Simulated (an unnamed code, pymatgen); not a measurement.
## Powder pattern of Na₂RhN₂

Space group P-3m1 (no. 164), a = 4.7689 Å, c = 4.9585 Å.

```
site  atom    x    y       z
  1a    Rh    0    0       0
  2d    Na  2/3  1/3  0.2117
  2c     N    0    0  0.3782
```

A made-up structure: cell and coordinates come from a PBE relaxation of a made-up starting structure.

Q: Which lines appear with Cu Kα (mean) X-rays, λ = 1.54184 Å between 5° and 80°, and how strong are they (lines of intensity 1 or more; no thermal factor)?

| 2θ (°) | d (Å) | I | hkl |
| --- | --- | --- | --- |
| 17.889 | 4.9585 | 37.4 | 001 |
| 21.516 | 4.1300 | 100.0 | 100 |
| 28.119 | 3.1734 | 65.0 | 101 |
| 36.233 | 2.4793 | 2.8 | 002 |
| 37.727 | 2.3844 | 60.4 | 110 |
| 42.047 | 2.1489 | 26.5 | 111 |
| 42.529 | 2.1257 | 44.0 | 102 |
| 43.842 | 2.0650 | 13.5 | 200 |
| 47.708 | 1.9063 | 15.8 | 021 |
| 53.305 | 1.7186 | 5.6 | 112 |
| 55.605 | 1.6528 | 1.6 | 003 |
| 58.138 | 1.5867 | 16.9 | 022 |
| 59.190 | 1.5610 | 10.4 | 210 |
| 60.316 | 1.5345 | 17.4 | 013 |
| 62.365 | 1.4889 | 14.4 | 211 |
| 68.111 | 1.3767 | 9.1 | 300 |
| 69.155 | 1.3584 | 4.7 | 113 |
| 71.067 | 1.3265 | 5.8 | 301 |
| 71.409 | 1.3210 | 17.7 | 212 |
| 73.372 | 1.2904 | 9.3 | 203 |
| 79.663 | 1.2036 | 1.9 | 302 |

The strongest lines are 100 at 21.52°, 101 at 28.12° and 110 at 37.73°. These are simulated lines (pymatgen; kinematic powder X-ray diffraction, neutral independent atoms without anomalous dispersion, Lorentz-polarisation factor of an unpolarised beam without monochromator). In this Laue class inequivalent planes fall at the same angle; a line is named by one strong member, which may differ between radiations.

Give the powder pattern for neutrons of λ = 1.5402 Å, 2θ from 0° to 90° (lines of intensity 0.5 or more; no thermal factor).

```
2θ (°)   d (Å)      I  hkl
17.869  4.9585    3.8  001
21.493  4.1300  100.0  100
28.089  3.1734   29.7  011
37.685  2.3844   79.9  110
42.000  2.1489    4.5  111
42.482  2.1257   13.4  102
43.793  2.0650   26.5  200
47.654  1.9063   11.4  201
55.540  1.6528    2.5  003
58.070  1.5867    8.0  022
59.121  1.5610   32.3  210
60.245  1.5345   32.1  013
62.291  1.4889   14.8  121
68.028  1.3767   30.4  300
69.071  1.3584   10.7  113
70.980  1.3265    2.0  301
71.321  1.3210   11.9  212
73.281  1.2904   24.5  203
76.813  1.2396    0.6  004
80.472  1.1922   24.8  220
80.874  1.1873   12.0  104
83.264  1.1592    1.6  221
84.492  1.1454   20.4  310
85.466  1.1349   41.4  123
87.263  1.1161    9.9  311
88.882  1.0999    3.3  114
```

The strongest lines are 100 at 21.49°, 110 at 37.69° and 123 at 85.47°. These are simulated lines (pymatgen; kinematic powder neutron diffraction, constant wavelength, bound coherent scattering lengths of natural elements, Lorentz factor 1/(sin² θ cos θ), nuclear scattering alone). In this Laue class inequivalent planes fall at the same angle; a line is named by one strong member, which may differ between radiations.

Scattering powers: Rh Z = 45, b = 5.88 fm, Na Z = 11, b = 3.63 fm and N Z = 7, b = 9.36 fm.

What the underlying runs cost (Na2RhN2), all on 4 threads of Arm Neoverse V2, shared host:

| program | run | level | atoms | k-mesh | cutoff | wall time |
| --- | --- | --- | --- | --- | --- | --- |
| pymatgen | X-ray powder pattern | – | – | – | – | 1.2 s |
| pymatgen | neutron powder pattern | – | – | – | – | 1.2 s |
| unnamed code | cell relaxation | PBE | 5 | 7×7×5 | 420 eV | 15 s |

[Logs are printed without paths, hosts, clocks, repeated set-up lines and the standing remarks that a program may print on its own settings, such as how far it seeks lower states.]

[A formula made up here can match a known compound.]
